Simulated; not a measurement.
## AlInH6 (built on the sites of a database entry of AlH3): from the cell to its phonons

Task: relax AlInH6 (built on the sites of a database entry of AlH3), then find its harmonic phonons.

Main program and level: unnamed code; DFT PBEsol, scalar-relativistic, plane waves, PAW.

The structure was built from a prototype and need not be the compound's stable phase.

## 1. Set-up

It takes space group R-3 (No. 148, trigonal). Conventional cell: a = 4.765 Å, b = 4.765 Å, c = 12.642 Å, α = 90.00°, β = 90.00°, γ = 120.00°. Nearest to Al lie 6 H at 1.84 Å. Nearest to In lie 6 H at 1.84 Å. H has 1 In at 1.84 Å and 1 Al at 1.84 Å nearest. Farther neighbours are not listed.

As a file:

```cif
data_structure
_symmetry_space_group_name_H-M 'P 1'
_symmetry_Int_Tables_number 1
_cell_length_a 5.0325
_cell_length_b 5.0325
_cell_length_c 5.0325
_cell_angle_alpha 56.516
_cell_angle_beta 56.516
_cell_angle_gamma 56.516
_cell_volume 82.87
loop_
_atom_site_label
_atom_site_type_symbol
_atom_site_fract_x
_atom_site_fract_y
_atom_site_fract_z
_atom_site_occupancy
Al1 Al 0.00000 0.00000 0.00000 1
In2 In 0.50000 0.50000 0.50000 1
H3 H 0.87800 0.62200 0.25000 1
H4 H 0.25000 0.87800 0.62200 1
H5 H 0.62200 0.25000 0.87800 1
H6 H 0.12200 0.37800 0.75000 1
H7 H 0.75000 0.12200 0.37800 1
H8 H 0.37800 0.75000 0.12200 1
```

## 2. Rough relaxation

A rough relaxation comes first, because large forces or stress need no tight tolerances yet.

The input, input.yaml:

```yaml
crystal:
  lattice:
    - [2.3826, 1.37559, 4.21392]
    - [-2.3826, 1.37559, 4.21392]
    - [0.0, -2.75119, 4.21392]
  atoms:
    - { symbol: Al, position: [0.0, 0.0, 0.0] }
    - { symbol: In, position: [0.5, 0.5, 0.5] }
    - { symbol: H, position: [0.878, 0.622, 0.25] }
    - { symbol: H, position: [0.25, 0.878, 0.622] }
    - { symbol: H, position: [0.622, 0.25, 0.878] }
    - { symbol: H, position: [0.122, 0.378, 0.75] }
    - { symbol: H, position: [0.75, 0.122, 0.378] }
    - { symbol: H, position: [0.378, 0.75, 0.122] }
kpoints:
  mp_grid: { grid: [6, 6, 6] }
hamiltonian:
  xc: pbesol
scf:
  occupations: { method: gaussian, width: 0.1 }
output:
  forces: true
  stress: true
  eigenvalues: true
relax:
  adjacent_minimum: "off"
  f_tol: 0.05
  max_steps: 80
  cell: { stress_tol: 0.5 }
```

On the command line:

```sh
$ dft run input.yaml --threads 8 --pin off --max-ram 14336MiB --backend cpu --events-out ev --progress --plain --runs-dir out
```

Numbers of over 12 decimals in the logs are rounded to 6 here.

Log:

```text
The last accepted step is kept in <dir> (removed where the run ends without a failure and the disk answers)
Engine: dft, aarch64-unknown-linux-gnu
Pseudopotentials: kind: paw
Pseudopotential: Al, paw, valence charge 3, recommended cutoff 420 eV (normal), Al.paw
Pseudopotential: In, paw, valence charge 13, recommended cutoff 420 eV (normal), In.paw
[...]
atoms:
    - { symbol: Al, position: [-4.1812158699163956e-19, 4.0096886728657137e-19, 0] }
    - { symbol: In, position: [0.5, 0.5, 0.5] }
    - { symbol: H, position: [0.913898, 0.612834, 0.235990] }
    - { symbol: H, position: [0.235990, 0.913898, 0.612834] }
    - { symbol: H, position: [0.612834, 0.235990, 0.913898] }
    - { symbol: H, position: [0.086102, 0.387166, 0.764010] }
    - { symbol: H, position: [0.764010, 0.086102, 0.387166] }
    - { symbol: H, position: [0.387166, 0.764010, 0.086102] }
[key lines of the parts left out:]
SCF converged after 4 iterations
Free energy (F): -6142.437640 eV
Fermi energy:    3.396189 eV
P = ⅓ Tr σ = 0.0290 GPa (0.290 kbar)
```

The job ended after 3.4 s (8 threads of Arm Neoverse V2, shared host; peak memory 0.47 GiB).

Relaxation path:

```
step  energy less that of the first step (eV)  largest force component (eV/Å)  pressure (GPa)  volume (Å³)
   1                                   0.0000                          0.8195           -0.60        82.87
   2                                  -0.2694                          0.2638           -0.93        80.16
   3                                  -0.3117                          0.0133           -0.38        78.08
   4                                  -0.3158                          0.0150            0.07        76.80
  5*                                  -0.3107                          0.0147            0.03        76.80
```

Relaxation steps marked * repeat the geometry before them on a plane-wave basis chosen anew for their cell, so energy and pressure can jump there.

The run keeps the 6 symmetry operations that it works with, so distortions that break them were not tested.

```csv
"conventional cell, symmetrised",before,after,change
a (Å),4.765,4.618,-3.1 %
b (Å),4.765,4.618,-3.1 %
c (Å),12.642,12.476,-1.3 %
volume (Å³/atom),10.36,9.60,-7.3 %
```

The atoms that moved most (Å, as changes of fractional coordinates times the final cell):

| atom | dx | dy | dz | length |
| --- | --- | --- | --- | --- |
| H3 | 0.104 | 0.073 | 0.053 | 0.138 |
| H8 | -0.011 | 0.127 | -0.053 | 0.138 |
| H5 | 0.011 | -0.127 | 0.053 | 0.138 |
| H6 | -0.104 | -0.073 | -0.053 | 0.138 |
| H7 | 0.115 | -0.054 | -0.053 | 0.138 |
| H4 | -0.115 | 0.054 | 0.053 | 0.138 |

The relaxed structure:

```cif
data_structure
_symmetry_space_group_name_H-M 'P 1'
_symmetry_Int_Tables_number 1
_cell_length_a 4.9399
_cell_length_b 4.9399
_cell_length_c 4.9399
_cell_angle_alpha 55.731
_cell_angle_beta 55.731
_cell_angle_gamma 55.731
_cell_volume 76.80
loop_
_atom_site_label
_atom_site_type_symbol
_atom_site_fract_x
_atom_site_fract_y
_atom_site_fract_z
_atom_site_occupancy
Al1 Al 0.00000 0.00000 0.00000 1
In2 In 0.50000 0.50000 0.50000 1
H3 H 0.91390 0.61283 0.23599 1
H4 H 0.23599 0.91390 0.61283 1
H5 H 0.61283 0.23599 0.91390 1
H6 H 0.08610 0.38717 0.76401 1
H7 H 0.76401 0.08610 0.38717 1
H8 H 0.38717 0.76401 0.08610 1
```

This step gave:

| Item | Value |
| --- | --- |
| pressure | 0.02898 GPa |
| volume per atom | 9.600 Å³ |
| gap on the k-mesh | 0.4639 eV |
| direct gap on mesh | 0.4639 eV |

In this step the volume went from 10.36 to 9.60 Å³/atom.

## 3. Bringing the structure to rest

The cell and atoms are relaxed, since residual forces and stress would shift the frequencies.

The input, input.yaml:

```yaml
crystal:
  lattice:
    - [2.3089055953, 1.3330456221, 4.1587128959]
    - [-2.3089055953, 1.3330456221, 4.1587128959]
    - [0.0, -2.6660961788, 4.1587113142]
  atoms:
    - { symbol: Al, position: [0.0, 0.0, 0.0] }
    - { symbol: In, position: [0.5, 0.5, 0.5] }
    - { symbol: H, position: [0.9138977663, 0.6128343765, 0.2359904895] }
    - { symbol: H, position: [0.2359904895, 0.9138977663, 0.6128343765] }
    - { symbol: H, position: [0.6128343765, 0.2359904895, 0.9138977663] }
    - { symbol: H, position: [0.0861022337, 0.3871656235, 0.7640095105] }
    - { symbol: H, position: [0.7640095105, 0.0861022337, 0.3871656235] }
    - { symbol: H, position: [0.3871656235, 0.7640095105, 0.0861022337] }
kpoints:
  mp_grid: { grid: [9, 9, 9] }
hamiltonian:
  xc: pbesol
scf:
  occupations: { method: gaussian, width: 0.02 }
output:
  forces: true
  stress: true
  eigenvalues: true
  write_density: true
  write_potential: true
  elf: true
  volumetric_format: npy
relax:
  adjacent_minimum: "off"
  f_tol: 0.005
  max_steps: 80
  cell: { stress_tol: 0.05 }
```

Log:

```text
[...]
Crystal: 8 atoms, lattice volume = 76.800 Å³
Basis set: ecut = 420 eV, 1525 PW (Γ), exchange–correlation on 72×72×72 points (8 copies of the dense FFT grid, shifted against one another)
Bands: 19, of which v1, the nominal top of the filled ones, is band 11 counted from 1 (10 counted from 0)
Symmetry: 6 space group operations
[...]
k-points: 125 of 729
[...]
SCF iter   1: F=—  HF=-6142.451587 eV  |F-HF|=—  |Δ(HF+E_count)|=         —  Δρ=8.03e-3  dr2=4.08e-2  ethr=1.77e-3  ⟨swp⟩=6.1  Hψ=13819  notcnv=0  defer=2
[...]
SCF iter   6: F=-6142.437749 eV  HF=-6142.437749 eV  |F-HF|=3.13e-9  |Δ(HF+E_count)|=   2.51e-7  Δρ=4.72e-6  dr2=1.22e-8  ethr=4.55e-10  ⟨swp⟩=12.6  Hψ=17514  notcnv=0
SCF 1 converged in 6 iterations: F = -6142.437749 eV  dr2 = 1.22e-8
[...]
relax step   1: F+E_penalty+E_count = -6142.43774896 eV  Δ(F+E_penalty+E_count) = +0.000e0 eV  max|allowed force component| = 1.466e-2 eV/Å  Δτ_max = 0.0000 Å  P = +0.030 GPa  Ω = 76.800 Å³  (6 SCF iters, dr2 threshold 1.00e-7 eV, accepted)
Crystal: 8 atoms, lattice volume = 76.616 Å³
Basis set: ecut = 420 eV, 1513 PW (Γ), exchange–correlation on 72×72×72 points (8 copies of the dense FFT grid, shifted against one another)
[...]
SCF iter   5: F=-6142.438244 eV  HF=-6142.438244 eV  |F-HF|=3.17e-9  |Δ(HF+E_count)|=   4.85e-8  Δρ=4.85e-6  dr2=8.90e-9  ethr=6.11e-11  ⟨swp⟩=6.3  Hψ=13761  notcnv=0
SCF 2 converged in 5 iterations: F = -6142.438244 eV  dr2 = 8.90e-9
relax step   2: F+E_penalty+E_count = -6142.43824409 eV  Δ(F+E_penalty+E_count) = -4.951e-4 eV  max|allowed force component| = 6.991e-3 eV/Å  Δτ_max = 0.0090 Å  P = -0.041 GPa  Ω = 76.616 Å³  energy of the carried Pulay correction = +1.976e-4 eV  (5 SCF iters, dr2 threshold 1.34e-8 eV, accepted)
Crystal: 8 atoms, lattice volume = 76.478 Å³
[...]
SCF iter   5: F=-6142.438479 eV  HF=-6142.438479 eV  |F-HF|=1.62e-10  |Δ(HF+E_count)|=   1.93e-8  Δρ=1.39e-6  dr2=1.25e-9  ethr=4.05e-11  ⟨swp⟩=5.8  Hψ=11826  notcnv=0
SCF 3 converged in 5 iterations: F = -6142.438479 eV  dr2 = 1.25e-9
relax step   3: F+E_penalty+E_count = -6142.43847857 eV  Δ(F+E_penalty+E_count) = -2.345e-4 eV  max|allowed force component| = 2.256e-3 eV/Å  Δτ_max = 0.0034 Å  P = -0.007 GPa  Ω = 76.478 Å³  energy of the carried Pulay correction = +3.460e-4 eV  (5 SCF iters, dr2 threshold 8.91e-9 eV, accepted)
[...]
SCF iter   1: F=—  HF=-6142.438133 eV  |F-HF|=—  |Δ(HF+E_count)|=         —  Δρ=1.46e-5  dr2=2.02e-8  ethr=6.02e-7  ⟨swp⟩=2.3  Hψ=19468  notcnv=0
eigensolver tolerance schedule: the retry pair's looser diagonalisation over-reported the residual by 6536.93 of it (diagonalisation noise at an unbounded share of the residual, at the tolerance the schedule requests for it); recorded, not acted on — ethr = c·dr2/N_el stays at c = 1.0e-1
[...]
SCF iter   2: F=—  HF=-6142.438131 eV  |F-HF|=—  |Δ(HF+E_count)|=   2.25e-6  Δρ=7.06e-6  dr2=6.76e-9  ethr=9.20e-11  ⟨swp⟩=3.0  Hψ=4098  notcnv=0
[...]
SCF iter   5: F=-6142.438131 eV  HF=-6142.438131 eV  |F-HF|=9.09e-13  |Δ(HF+E_count)|=  8.19e-12  Δρ=6.13e-8  dr2=2.29e-12  ethr=1.00e-12  ⟨swp⟩=6.0  Hψ=8136  notcnv=0
SCF 4 converged in 5 iterations: F = -6142.438131 eV  dr2 = 2.29e-12
relax step   4: F+E_penalty+E_count = -6142.43813114 eV  Δ(F+E_penalty+E_count) = +3.474e-4 eV  max|allowed force component| = 2.286e-3 eV/Å  Δτ_max = 0.0000 Å  P = -0.010 GPa  Ω = 76.478 Å³  stress off target by 2.06e-2 GPa  SCF on the basis re-selected at this cell (its energy is not comparable with the rows above)  (5 SCF iters)
[...]
SCF converged after 5 iterations
Free energy (F): -6142.438131 eV
[...]
Internal energy: -6142.438131 eV  (E = F + TS)
E sigma→0 (E₀):  -6142.438131 eV
Fermi energy:    3.429957 eV
[...]
--- Forces (eV/Å), atoms counted from 1 ---
  atom   1  Al     0.00000000    -0.00000000    -0.00000000
  atom   2  In     0.00000000     0.00000000     0.00000000
  atom   3  H      0.00062974    -0.00227653    -0.00103356
  atom   4  H      0.00165667     0.00168364    -0.00103356
  atom   5  H     -0.00228641     0.00059290    -0.00103356
  atom   6  H     -0.00062974     0.00227653     0.00103356
  atom   7  H     -0.00165667    -0.00168364     0.00103356
  atom   8  H      0.00228641    -0.00059290     0.00103356
  max |Σ_I F_I| component: 4.34e-19 eV/Å
--- Stress (GPa, compression-positive) ---
       -0.020636       0.000002       0.000000
       -0.000002      -0.020636      -0.000000
       -0.000000      -0.000000       0.010866
  P = ⅓ Tr σ = -0.0101 GPa (-0.101 kbar)
--- Band table (eV; the first three rows and the last of 125) ---
  k-point 0: bands = [... 7 lower, 0.9759, 0.9759, 3.1847, 3.1847, 3.6746, 7.8882, 7.8882, 8.6426, ... 4 higher]
  k-point 1: bands = [... 7 lower, 0.5441, 0.9580, 2.9415, 3.0848, 4.0624, 7.6778, 7.9302, 8.8483, ... 4 higher]
  k-point 2: bands = [... 7 lower, 0.5133, 0.9357, 2.4211, 2.7666, 4.7404, 7.1561, 8.0134, 8.7429, ... 4 higher]
  k-point 124: bands = [... 7 lower, 0.7717, 1.1335, 2.0914, 2.2856, 6.7491, 7.2807, 9.3297, 9.8342, ... 4 higher]
--- Relaxed structure (3 steps of the walk, 3 accepted, 1 SCFs on fresh bases) ---
[...]
cell:  # Å, volume = 76.4778 Å³
    - [2.304163, 1.330308, 4.158325]
    - [-2.304163, 1.330308, 4.158325]
    - [1.2232392228821206e-19, -2.660620, 4.158323]
  atoms:
    - { symbol: Al, position: [0, 0, 0] }
    - { symbol: In, position: [0.500000, 0.500000, 0.5] }
    - { symbol: H, position: [0.916330, 0.610952, 0.235036] }
    - { symbol: H, position: [0.235036, 0.916330, 0.610952] }
    - { symbol: H, position: [0.610952, 0.235036, 0.916330] }
    - { symbol: H, position: [0.083670, 0.389048, 0.764964] }
    - { symbol: H, position: [0.764964, 0.083670, 0.389048] }
    - { symbol: H, position: [0.389048, 0.764964, 0.083670] }
```

The job ended after 6.2 s (8 threads; peak memory 0.56 GiB; 45 s of CPU time).

Relaxation path:

```
step  energy less that of the first step (eV)  largest force component (eV/Å)  pressure (GPa)  volume (Å³)
   1                                   0.0000                          0.0147            0.03        76.80
   2                                  -0.0005                          0.0070           -0.04        76.62
   3                                  -0.0007                          0.0023           -0.01        76.48
  4*                                  -0.0004                          0.0023           -0.01        76.48
```

Relaxation steps marked * repeat the geometry before them on a plane-wave basis chosen anew for their cell, so energy and pressure can jump there.

The run keeps the 6 symmetry operations that it works with, so distortions that break them were not tested.

| conventional cell, symmetrised | before | after | change |
| --- | --- | --- | --- |
| a (Å) | 4.618 | 4.608 | -0.2 % |
| b (Å) | 4.618 | 4.608 | -0.2 % |
| c (Å) | 12.476 | 12.475 | -0.0 % |
| volume (Å³/atom) | 9.60 | 9.56 | -0.4 % |

The atoms that moved most (Å, as changes of fractional coordinates times the final cell):

```
atom      dx      dy      dz  length
  H7   0.008  -0.007   0.002   0.011
  H6  -0.010  -0.003   0.002   0.011
  H5  -0.002  -0.010  -0.002   0.011
  H3   0.010   0.003  -0.002   0.011
  H8   0.002   0.010   0.002   0.011
  H4  -0.008   0.007  -0.002   0.011
```

Final coordinates:

```cif
data_structure
_symmetry_space_group_name_H-M 'P 1'
_symmetry_Int_Tables_number 1
_cell_length_a 4.9367
_cell_length_b 4.9367
_cell_length_c 4.9367
_cell_angle_alpha 55.647
_cell_angle_beta 55.647
_cell_angle_gamma 55.647
_cell_volume 76.48
loop_
_atom_site_label
_atom_site_type_symbol
_atom_site_fract_x
_atom_site_fract_y
_atom_site_fract_z
_atom_site_occupancy
Al1 Al 0.00000 0.00000 0.00000 1
In2 In 0.50000 0.50000 0.50000 1
H3 H 0.91633 0.61095 0.23504 1
H4 H 0.23504 0.91633 0.61095 1
H5 H 0.61095 0.23504 0.91633 1
H6 H 0.08367 0.38905 0.76496 1
H7 H 0.76496 0.08367 0.38905 1
H8 H 0.38905 0.76496 0.08367 1
```

This step gave:

| Property | Result |
| --- | --- |
| pressure | -0.01014 GPa |
| gap on the k-mesh | 0.4899 eV |
| volume per atom | 9.560 Å³ |
| direct gap on mesh | 0.4899 eV |

Electrostatic potential energy in the ac plane of the conventional cell at fractional y = 0.000, with atoms of Al and In and H within 0.2 Å of it. With pseudopotentials it is smooth inside the atoms' cores, unlike the true potential.

Ten even steps from '0' (-37 eV) to '9' (9 eV), each cell a mean:
```
65589999988756
66899999712776
99999999856999
99999988999999
99999888999999
99984389999999
99995489999999
99999999999999
99999999889999
88999999515888
13689999857742
00279999998500
00378999998510
45773389999864
89984489999998
99999999999999
99999999889999
99999998416999
99999998758999
99999988899999
99999988999999
88862589999998
55763699999865
76579999998657
```
Columns run along a (4.6 Å; values clipped at the 3rd and 97th percentile), rows up along c (12.5 Å), edges of the conventional cell, whose origin can differ from the input's. Atoms in or near the plane, at fractional coordinates: Al at (0.00, 0.00), In at (0.00, 0.50), H at (0.66, 0.25), H at (0.65, 0.59), H at (0.69, 0.92), H at (0.34, 0.75), H at (0.35, 0.41), H at (0.31, 0.08).

ELF in the ac plane of the conventional cell at fractional y = 0.000, with atoms of Al and In and H within 0.2 Å of it. It is the smooth field of the valence electrons, not physical close to the nuclei.

Values, 24 rows by 14 columns, each cell a mean:
```
0.04 0.06 0.18 0.24 0.18 0.09 0.07 0.31 0.73 0.87 0.88 0.82 0.45 0.07
0.17 0.25 0.28 0.20 0.10 0.06 0.17 0.69 0.98 1.00 1.00 0.98 0.79 0.28
0.15 0.18 0.17 0.12 0.08 0.09 0.18 0.48 0.82 0.95 0.97 0.91 0.59 0.21
0.04 0.05 0.06 0.09 0.15 0.18 0.18 0.21 0.32 0.46 0.51 0.40 0.16 0.05
0.01 0.04 0.22 0.52 0.69 0.65 0.47 0.29 0.17 0.12 0.08 0.05 0.03 0.02
0.02 0.11 0.64 0.96 0.99 0.98 0.92 0.67 0.26 0.08 0.04 0.04 0.03 0.02
0.02 0.10 0.59 0.94 0.99 0.99 0.96 0.73 0.27 0.08 0.05 0.04 0.03 0.02
0.02 0.03 0.16 0.43 0.66 0.71 0.58 0.38 0.28 0.26 0.20 0.10 0.04 0.02
0.06 0.07 0.07 0.08 0.13 0.17 0.27 0.56 0.80 0.87 0.82 0.56 0.20 0.08
0.17 0.16 0.15 0.13 0.08 0.09 0.38 0.89 0.99 1.00 0.98 0.74 0.28 0.17
0.17 0.20 0.21 0.16 0.10 0.06 0.23 0.75 0.96 0.95 0.79 0.37 0.22 0.19
0.01 0.06 0.22 0.19 0.17 0.14 0.08 0.19 0.44 0.49 0.29 0.23 0.14 0.02
0.04 0.11 0.22 0.29 0.58 0.72 0.54 0.18 0.07 0.10 0.16 0.22 0.18 0.06
0.21 0.21 0.31 0.73 0.98 0.99 0.97 0.61 0.12 0.07 0.13 0.17 0.20 0.21
0.14 0.18 0.52 0.92 0.99 0.99 0.94 0.62 0.17 0.08 0.09 0.12 0.13 0.14
0.04 0.07 0.23 0.53 0.69 0.68 0.52 0.33 0.29 0.27 0.18 0.08 0.05 0.04
0.01 0.02 0.04 0.08 0.12 0.17 0.33 0.64 0.84 0.88 0.77 0.49 0.13 0.02
0.02 0.03 0.04 0.04 0.06 0.15 0.53 0.92 0.99 1.00 0.99 0.90 0.35 0.04
0.02 0.02 0.03 0.04 0.06 0.13 0.37 0.71 0.89 0.95 0.93 0.76 0.25 0.03
0.01 0.03 0.06 0.13 0.17 0.17 0.19 0.26 0.40 0.48 0.41 0.20 0.06 0.02
0.07 0.15 0.46 0.70 0.72 0.59 0.36 0.20 0.15 0.11 0.09 0.08 0.08 0.07
0.19 0.44 0.88 0.99 0.99 0.97 0.80 0.36 0.11 0.07 0.12 0.19 0.23 0.21
0.11 0.46 0.92 0.99 1.00 0.99 0.86 0.33 0.06 0.07 0.16 0.25 0.24 0.14
0.06 0.09 0.48 0.70 0.71 0.62 0.33 0.09 0.12 0.25 0.32 0.28 0.08 0.04
```
Columns run along a (4.6 Å), rows up along c (12.5 Å), edges of the conventional cell, whose origin can differ from the input's. Atoms in or near the plane, at fractional coordinates: Al at (0.00, 0.00), In at (0.00, 0.50), H at (0.66, 0.25), H at (0.65, 0.59), H at (0.69, 0.92), H at (0.34, 0.75), H at (0.35, 0.41), H at (0.31, 0.08).

Valence density in the ac plane of the conventional cell at fractional y = 0.000, with atoms of Al and In and H within 0.2 Å of it. It is the smooth field of the valence electrons, not physical close to the nuclei.

Values in e/Å³, 24 rows by 14 columns, each cell a mean:
```
 0  0  0  0  0  0  0  0  0  0  0  0  0  0
 0  0  0  0  0  0  0  0  0  1  1  1  0  0
 0  0  0  0  0  0  0  0  0  1  1  0  0  0
 0  0  0  0  0  0  0  0  0  0  0  0  0  0
 0  0  0  0  0  0  0  0  0  0  0  0  0  0
 0  0  0  0  1  1  1  0  0  0  0  0  0  0
 0  0  0  0  1  1  0  0  0  0  0  0  0  0
 0  0  0  0  0  0  0  0  0  0  0  0  0  0
 0  0  0  0  0  0  0  0  0  0  0  0  0  0
 0  0  0  0  0  0  0  0  1  1  1  0  0  0
 2  1  0  0  0  0  0  0  0  1  1  0  1  2
10  6  2  0  0  0  0  0  0  0  0  1  3  8
 8  4  1  0  0  0  0  0  0  0  0  1  2  6
 1  1  0  1  1  1  0  0  0  0  0  0  0  1
 0  0  0  0  1  1  0  0  0  0  0  0  0  0
 0  0  0  0  0  0  0  0  0  0  0  0  0  0
 0  0  0  0  0  0  0  0  0  0  0  0  0  0
 0  0  0  0  0  0  0  0  1  1  1  0  0  0
 0  0  0  0  0  0  0  0  1  1  0  0  0  0
 0  0  0  0  0  0  0  0  0  0  0  0  0  0
 0  0  0  0  0  0  0  0  0  0  0  0  0  0
 0  0  0  1  1  1  0  0  0  0  0  0  0  0
 0  0  0  1  1  1  0  0  0  0  0  0  0  0
 0  0  0  0  0  0  0  0  0  0  0  0  0  0
```
Columns run along a (4.6 Å), rows up along c (12.5 Å), edges of the conventional cell, whose origin can differ from the input's. Atoms in or near the plane, at fractional coordinates: Al at (0.00, 0.00), In at (0.00, 0.50), H at (0.66, 0.25), H at (0.65, 0.59), H at (0.69, 0.92), H at (0.34, 0.75), H at (0.35, 0.41), H at (0.31, 0.08).

In this step the volume went from 9.60 to 9.56 Å³/atom.

(Continued in part 2 of 3.)

[Logs are printed without paths, hosts, clocks, repeated set-up lines and the standing remarks that a program may print on its own settings, such as how far it seeks lower states.]

[Hosts, paths, dates, database ids (printed as entryN), source tags and the programs' standing remarks are cut or masked in the printed files.]
